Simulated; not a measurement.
# A low-energy model for MoI2 (1T sheet): bands, U and J

How strongly is the local Coulomb interaction screened in MoI2 (1T sheet)?

Method: non-magnetic PBE, then constrained RPA, plane waves, PAW.

Most raw output is cut from this account.

**1. The starting structure**

The cell holds 3 atoms: 1 Mo and 2 I. Its edges and angles: a = 3.762 Å, b = 3.762 Å, c = 30.818 Å, α = 90.0°, β = 90.0°, γ = 120.0°. Vacuum lies along c.

The structure was relaxed with PBE. The structure was generated from a model, not taken from a measurement. The runs that relaxed it are not among those shown. The program's search for lower electronic states was switched off, so nothing shows that the state found is the lowest. Spin-orbit coupling is left out unless a step names it. The default PAW set here is soft_2. Its files were made with PBE. The Coulomb interaction is cut off across the vacuum.

**2. PBE bands and orbital weights**

This step: DFT, PBE, plane waves, PAW.

The input, input.yaml:

```yaml
crystal:
  lattice:
    - [0.0, 2.66001038, 2.66001038]
    - [2.66001038, -2.66001038, 0.0]
    - [17.79295725, 17.79295725, -17.79295725]
  atoms:
    - { symbol: Mo, position: [0.0, 0.0, 0.3165189061] }
    - { symbol: I, position: [0.3333333333, 0.6666666667, 0.3739443148] }
    - { symbol: I, position: [0.6666666667, 0.3333333333, 0.2590934973] }
  periodic: [true, true, false]
kpoints:
  mp_grid: { grid: [6, 6, 1] }
  band_path:
    path:
      - [0.0, 0.0, 0.0]
      - [0.5, 0.0, 0.0]
      - [0.33333333, 0.33333333, 0.0]
      - [0.0, 0.0, 0.0]
    npoints: 10
hamiltonian:
  xc: pbe
scf:
  occupations: { method: gaussian, width: 0.08 }
  n_extra_bands: 19
  max_iter: 150
  lower_state_search: "off"
output:
  eigenvalues: true
  forces: true
  stress: true
  fatbands: true
  write_density: true
  write_potential: true
  elf: true
  volumetric_format: npy
```

Run with:

```console
> dft run input.yaml --threads 4 --pin off --max-ram 14745MiB --backend cpu --events-out ev --progress --plain --runs-dir out
```

It took 11 s on 4 threads of Arm Neoverse V1, shared host; peak memory 0.79 GiB.

The electronic bands at the labelled points (eV, zero at the Fermi level):

| point | band 21 | band 22 | band 23 | band 24 | band 25 | band 26 | band 27 | band 28 |
| --- | --- | --- | --- | --- | --- | --- | --- | --- |
| Γ | -1.85 | -1.85 | -1.14 | -0.98 | -0.98 | 1.47 | 1.47 | 2.63 |
| halfway | -3.54 | -2.84 | -1.45 | -0.17 | -0.10 | 0.94 | 1.36 | 3.74 |
| M | -4.04 | -3.10 | -1.87 | 0.21 | 0.51 | 1.55 | 1.99 | 3.14 |
| halfway | -4.31 | -4.08 | -1.08 | 0.16 | 0.31 | 1.05 | 1.90 | 3.67 |
| K | -4.41 | -4.41 | -0.16 | -0.15 | -0.15 | 1.38 | 1.38 | 3.76 |
| halfway | -3.89 | -3.34 | -0.96 | -0.59 | 0.21 | 0.80 | 1.41 | 4.04 |
| Γ | -1.85 | -1.85 | -1.14 | -0.98 | -0.98 | 1.47 | 1.47 | 2.63 |

Of the projections kept (Mo 4d, I 5p), the largest for each band there; the rest of the weight can lie on other orbitals:

| point | band 21 | band 22 | band 23 | band 24 | band 25 | band 26 | band 27 | band 28 |
| --- | --- | --- | --- | --- | --- | --- | --- | --- |
| Γ | I 5p 0.99 | I 5p 0.99 | Mo 4d 0.81 | Mo 4d 0.98 | Mo 4d 0.98 | Mo 4d 0.50 | Mo 4d 0.50 | I 5p 0.06 |
| M | I 5p 0.97 | I 5p 0.98 | Mo 4d 0.88 | Mo 4d 1.00 | Mo 4d 0.88 | Mo 4d 0.59 | Mo 4d 0.44 | Mo 4d 0.17 |
| K | I 5p 0.75 | I 5p 0.75 | Mo 4d 0.89 | Mo 4d 0.81 | Mo 4d 0.81 | Mo 4d 0.62 | Mo 4d 0.62 | I 5p 0.15 |
| Γ | I 5p 0.99 | I 5p 0.99 | Mo 4d 0.81 | Mo 4d 0.98 | Mo 4d 0.98 | Mo 4d 0.50 | Mo 4d 0.50 | I 5p 0.06 |

Electrostatic potential energy in the ca plane at fractional y = 0.000, with atoms of Mo within 0.2 Å of it. With pseudopotentials it is smooth inside the atoms' cores, unlike the true potential.

Ten even steps from '0' (-39 eV) to '9' (0 eV), each cell a mean:
```
99999999999999999999984000038999999999999999
99999999999999999999986200268999999999999999
99999999999999999998888755788889999999999999
99999999999999999987788888888778999999999999
99999999999999999976678999987667899999999999
99999999999999999987678999987668999999999999
99999999999999999988888877888888999999999999
99999999999999999999987522478999999999999999
99999999999999999999985000058999999999999999
99999999999999999999983000028999999999999999
```
Columns run along c (16.0 Å, from fractional 0.03 to 0.55 of the cell; values clipped at the 3rd and 97th percentile), rows up along a (3.8 Å). Atoms in or near the plane, at fractional coordinates: Mo at (0.32, 0.00).

Valence density in the ca plane at fractional y = 0.000, with atoms of Mo within 0.2 Å of it. It is the smooth field of the valence electrons, not physical close to the nuclei.

Ten steps, logarithmic in the rise over the least value, from '0' (0.0 e/Å³) to '9' (6.4 e/Å³), each cell a mean:
```
00000000000000000011235899863211000000000000
00000000000000000112234688643221100000000000
00000000000000000123333445433332110000000000
00000000000000001234433322333443210000000000
00000000000000001234443222234443210000000000
00000000000000001234443222234443210000000000
00000000000000001223333333333333210000000000
00000000000000000122333566533322100000000000
00000000000000000011235799853211000000000000
00000000000000000011236999963211000000000000
```
Columns run along c (16.0 Å, from fractional 0.03 to 0.55 of the cell), rows up along a (3.8 Å). Atoms in or near the plane, at fractional coordinates: Mo at (0.32, 0.00).

**3. Constrained RPA: Mo t2g, bands v2 to c1, 6×6×1 mesh, medium accuracy**

Constrained RPA screens the interaction with every transition except those inside the target bands, which a later many-body model would treat itself.

This step: constrained RPA on PBE, plane waves, PAW.

input.yaml, the sections that differ from step 2:

```yaml
kpoints:
  mp_grid: { grid: [6, 6, 1] }
output:
  crpa:
    kmesh: [6, 6, 1]
    target_bands: [v2, c1]
    projections: [{ species: Mo, l: d, shell: 4, orbitals: [dxz, dyz, dxy] }]
  local_orbitals:
    kmesh: [12, 12, 1]
    orbitals: [{ species: Mo, l: d, shell: 4, orbitals: [dxz, dyz, dxy] }]
    window: { bands: [v2, c1] }
    seedname: lo
# crystal, hamiltonian, scf: as in step 2
```

Run time: 4.4 min. Hardware: 4 threads; peak memory 2 GiB; 17 min of CPU time.

This step gave:

```yaml
u: 2.513 eV
u_prime_inter_orbital: 1.944 eV
j: 0.2630 eV
bare_v: 10.70 eV
bare_j: 0.3880 eV
stated_bound_on_u: 0.009236 eV
u_over_bare_v: 0.2349
electrons_in_the_window: 4.000
head_of_the_constrained_inverse_dielectric_matrix: 0.5219
least_eigenvalue_of_the_projection_s_overlap: 0.6826
target_functions: 3
bands_in_the_sums: 50
r_m_s_miss_of_the_model_bands: 0.004602 eV
width_of_the_target_bands: 2.379 eV
weight_of_the_projected_orbitals_in_the_window: 0.8494
```

On the Mo t2g shell, screening brings the on-site interaction from 10.7 eV down to U = 2.51 eV.

Kanamori averages over each shell's functions. Crpa shells, by row:

| site | element | shell | orbitals | U (eV) | U' (eV) | J (eV) | bare V (eV) | bare V' (eV) | bare J (eV) | bound on U (eV) |
| --- | --- | --- | --- | --- | --- | --- | --- | --- | --- | --- |
| 1 | Mo | 4D | 3 | 2.513 | 1.944 | 0.263 | 10.7 | 9.873 | 0.388 | 0.009236 |

Density-density elements U_iijj, eV. U matrix, by row:

| orbital | Mo1 dxz | Mo1 dyz | Mo1 dxy |
| --- | --- | --- | --- |
| Mo1 dxz | 2.513 | 1.944 | 1.944 |
| Mo1 dyz | 1.944 | 2.513 | 1.944 |
| Mo1 dxy | 1.944 | 1.944 | 2.513 |

Exchange elements U_ijji, eV. J matrix, by row:

| orbital | Mo1 dxz | Mo1 dyz | Mo1 dxy |
| --- | --- | --- | --- |
| Mo1 dxz | - | 0.263 | 0.263 |
| Mo1 dyz | 0.263 | - | 0.263 |
| Mo1 dxy | 0.263 | 0.263 | - |

Projected local orbitals of the target window. The electronic bands at the labelled points (eV, zero at the Fermi level; # counts the bands kept):

| point | #1 | #2 | #3 |
| --- | --- | --- | --- |
| Γ | -1.14 | -0.98 | -0.98 |
| halfway | -1.45 | -0.17 | -0.10 |
| M | -1.87 | 0.21 | 0.51 |
| halfway | -1.08 | 0.16 | 0.31 |
| K | -0.16 | -0.15 | -0.15 |
| halfway | -0.96 | -0.59 | 0.21 |
| Γ | -1.14 | -0.98 | -0.98 |

The same for Kohn-Sham, solved directly:

| point | #1 | #2 | #3 |
| --- | --- | --- | --- |
| Γ | -1.14 | -0.98 | -0.98 |
| M | -1.87 | 0.21 | 0.51 |
| K | -0.16 | -0.15 | -0.15 |
| Γ | -1.14 | -0.98 | -0.98 |

Onsite levels, by row:

| orbital | level less Fermi level (eV) |
| --- | --- |
| Mo1 dxz | -0.4131 |
| Mo1 dyz | -0.4131 |
| Mo1 dxy | -0.4131 |

Largest distinct elements between sites. Hoppings, by row:

| from | to | cell | distance (Å) | t (eV) |
| --- | --- | --- | --- | --- |
| Mo1 dxz | Mo1 dxz | 1 1 0 | 3.762 | -0.423 |
| Mo1 dyz | Mo1 dyz | 1 1 0 | 3.762 | 0.1005 |
| Mo1 dyz | Mo1 dyz | -2 0 0 | 7.524 | -0.0438 |
| Mo1 dxy | Mo1 dyz | 1 0 0 | 3.762 | 0.029 |
| Mo1 dyz | Mo1 dyz | 3 0 0 | 11.29 | -0.0271 |
| Mo1 dxz | Mo1 dyz | 0 -1 0 | 3.762 | 0.0225 |
| Mo1 dxy | Mo1 dyz | 1 -1 0 | 6.516 | 0.0217 |
| Mo1 dxy | Mo1 dxz | -3 -2 0 | 9.953 | -0.0158 |
| Mo1 dxz | Mo1 dxz | 4 4 0 | 15.05 | -0.0125 |
| Mo1 dxz | Mo1 dxz | -1 1 0 | 6.516 | 0.0087 |
| Mo1 dxy | Mo1 dxy | -1 -2 0 | 6.516 | 0.0077 |
| Mo1 dyz | Mo1 dxz | 3 1 0 | 9.953 | -0.0075 |

**4. Constrained RPA: Mo d, bands v2 to c3, 6×6×1 mesh, medium accuracy**

input.yaml, the sections that differ from step 3:

```yaml
output:
  crpa:
    kmesh: [6, 6, 1]
    target_bands: [v2, c3]
    projections: [{ species: Mo, l: d, shell: 4 }]
  local_orbitals:
    kmesh: [12, 12, 1]
    orbitals: [{ species: Mo, l: d, shell: 4 }]
    window: { bands: [v2, c3] }
    seedname: lo
# crystal, kpoints, hamiltonian, scf: as in step 3
```

Run time: 7.2 min. Hardware: 4 threads; peak memory 2.2 GiB.

This step gave:

```
U                                                 : 3.002 eV
U prime (inter-orbital)                           : 2.481 eV
J                                                 : 0.2358 eV
bare V                                            : 10.12 eV
bare J                                            : 0.3298 eV
stated bound on U                                 : 0.01016 eV
U over bare V                                     : 0.2968
electrons in the window                           : 4.000
head of the constrained inverse dielectric matrix : 0.6302
least eigenvalue of the projection's overlap      : 0.4337
target functions                                  : 5
bands in the sums                                 : 54
r.m.s. miss of the model bands                    : 0.003344 eV
width of the target bands                         : 3.854 eV
weight of the projected orbitals in the window    : 0.7382
```

On the Mo d shell, screening brings the on-site interaction from 10.1 eV down to U = 3.00 eV.

Kanamori averages over each shell's functions. Crpa shells, by row:

| site | element | shell | orbitals | U (eV) | U' (eV) | J (eV) | bare V (eV) | bare V' (eV) | bare J (eV) | bound on U (eV) |
| --- | --- | --- | --- | --- | --- | --- | --- | --- | --- | --- |
| 1 | Mo | 4D | 5 | 3.002 | 2.481 | 0.2358 | 10.12 | 9.343 | 0.3298 | 0.01016 |

Density-density elements U_iijj, eV. U matrix, by row:

| orbital | Mo1 dz2 | Mo1 dxz | Mo1 dyz | Mo1 dx2-y2 | Mo1 dxy |
| --- | --- | --- | --- | --- | --- |
| Mo1 dz2 | 2.711 | 2.524 | 2.524 | 2.212 | 2.35 |
| Mo1 dxz | 2.524 | 3.197 | 2.601 | 2.408 | 2.601 |
| Mo1 dyz | 2.524 | 2.601 | 3.197 | 2.408 | 2.601 |
| Mo1 dx2-y2 | 2.212 | 2.408 | 2.408 | 2.711 | 2.582 |
| Mo1 dxy | 2.35 | 2.601 | 2.601 | 2.582 | 3.197 |

Exchange elements U_ijji, eV. J matrix, by row:

| orbital | Mo1 dz2 | Mo1 dxz | Mo1 dyz | Mo1 dx2-y2 | Mo1 dxy |
| --- | --- | --- | --- | --- | --- |
| Mo1 dz2 | - | 0.185 | 0.185 | 0.249 | 0.256 |
| Mo1 dxz | 0.185 | - | 0.285 | 0.232 | 0.285 |
| Mo1 dyz | 0.185 | 0.285 | - | 0.232 | 0.285 |
| Mo1 dx2-y2 | 0.249 | 0.232 | 0.232 | - | 0.162 |
| Mo1 dxy | 0.256 | 0.285 | 0.285 | 0.162 | - |

Projected local orbitals of the target window. Electronic bands along the path, in eV, zero at the Fermi level; # counts the bands kept:

| point | #1 | #2 | #3 | #4 | #5 |
| --- | --- | --- | --- | --- | --- |
| Γ | -1.14 | -0.98 | -0.98 | 1.47 | 1.47 |
| halfway | -1.45 | -0.17 | -0.10 | 0.94 | 1.36 |
| M | -1.87 | 0.21 | 0.51 | 1.55 | 1.99 |
| halfway | -1.08 | 0.16 | 0.31 | 1.05 | 1.90 |
| K | -0.16 | -0.15 | -0.15 | 1.38 | 1.38 |
| halfway | -0.96 | -0.59 | 0.21 | 0.80 | 1.41 |
| Γ | -1.14 | -0.98 | -0.98 | 1.47 | 1.47 |

The same for Kohn-Sham, solved directly:

| point | #1 | #2 | #3 | #4 | #5 |
| --- | --- | --- | --- | --- | --- |
| Γ | -1.14 | -0.98 | -0.98 | 1.47 | 1.47 |
| M | -1.87 | 0.21 | 0.51 | 1.55 | 1.99 |
| K | -0.16 | -0.15 | -0.15 | 1.38 | 1.38 |
| Γ | -1.14 | -0.98 | -0.98 | 1.47 | 1.47 |

Onsite levels, by row:

| orbital | level less Fermi level (eV) |
| --- | --- |
| Mo1 dz2 | 1.29 |
| Mo1 dxz | -0.3771 |
| Mo1 dyz | -0.3771 |
| Mo1 dx2-y2 | 1.29 |
| Mo1 dxy | -0.3771 |

Largest distinct elements between sites. Hoppings, by row:

| from | to | cell | distance (Å) | t (eV) |
| --- | --- | --- | --- | --- |
| Mo1 dxy | Mo1 dxy | 0 -1 0 | 3.762 | -0.4354 |
| Mo1 dx2-y2 | Mo1 dx2-y2 | 0 1 0 | 3.762 | -0.1547 |
| Mo1 dx2-y2 | Mo1 dx2-y2 | 0 -2 0 | 7.524 | 0.1398 |
| Mo1 dyz | Mo1 dyz | 0 -1 0 | 3.762 | 0.1042 |
| Mo1 dz2 | Mo1 dz2 | 1 0 0 | 3.762 | -0.103 |
| Mo1 dz2 | Mo1 dxy | 0 -1 0 | 3.762 | 0.0997 |
| Mo1 dz2 | Mo1 dxy | 2 1 0 | 6.516 | 0.0946 |
| Mo1 dz2 | Mo1 dz2 | 2 2 0 | 7.524 | 0.0912 |
| Mo1 dx2-y2 | Mo1 dz2 | -1 0 0 | 3.762 | -0.0895 |
| Mo1 dx2-y2 | Mo1 dyz | 1 0 0 | 3.762 | -0.0863 |
| Mo1 dx2-y2 | Mo1 dz2 | 2 0 0 | 7.524 | 0.0841 |
| Mo1 dxz | Mo1 dx2-y2 | 1 -1 0 | 6.516 | 0.0819 |

**5. The windows together**

Times are wall times on 4 threads of Arm Neoverse V1, shared host, good to a factor of about two.

| target | bands | functions | width (eV) | bare V (eV) | U (eV) | U′ (eV) | J (eV) | U/V | time |
| --- | --- | --- | --- | --- | --- | --- | --- | --- | --- |
| Mo t2g | v2–c1 | 3 | 2.38 | 10.70 | 2.51 | 1.94 | 0.26 | 0.23 | 4.4 min |
| Mo d | v2–c3 | 5 | 3.85 | 10.12 | 3.00 | 2.48 | 0.24 | 0.30 | 7.2 min |

**6. Outcome**

```json
{"Mo t2g": "U 2.51 eV, U′ 1.94 eV, J 0.26 eV, bare V 10.7 eV", "Mo d": "U 3.00 eV, U′ 2.48 eV, J 0.24 eV, bare V 10.1 eV", "method": "constrained RPA on non-magnetic PBE, 6×6×1 mesh, static; search for lower states off"}
```

In words: For Mo t2g, screening cuts the on-site interaction from 10.70 eV to 2.51 eV. U − 2J differs from U′ by +0.04 eV, so the Kanamori relation holds well. U is 1.1 times the width of the target bands. With the window Mo d U becomes 3.00 eV and the bare V 10.12 eV, so U/V goes from 0.23 to 0.30. The parent state is non-magnetic and the interaction static (zero frequency); U depends on the window and the orbitals, so it belongs to this model alone. The bands cross the Fermi level under this constraint, which need not be the crystal's state: magnetic order, correlation or a lattice distortion may open a gap.

[Paths, hosts, dates, memory and timing lines, banners, echoed tables and standing remarks are left out of the program output.]

[Logs are printed without paths, hosts, clocks, repeated set-up lines and the standing remarks that a program may print on its own settings, such as how far it seeks lower states.]

[Runs of the session that timed out or met a known fault of the program may be left out.]

[Hosts, paths, dates, database ids (printed as entryN), source tags and the programs' standing remarks are cut or masked in the printed files.]
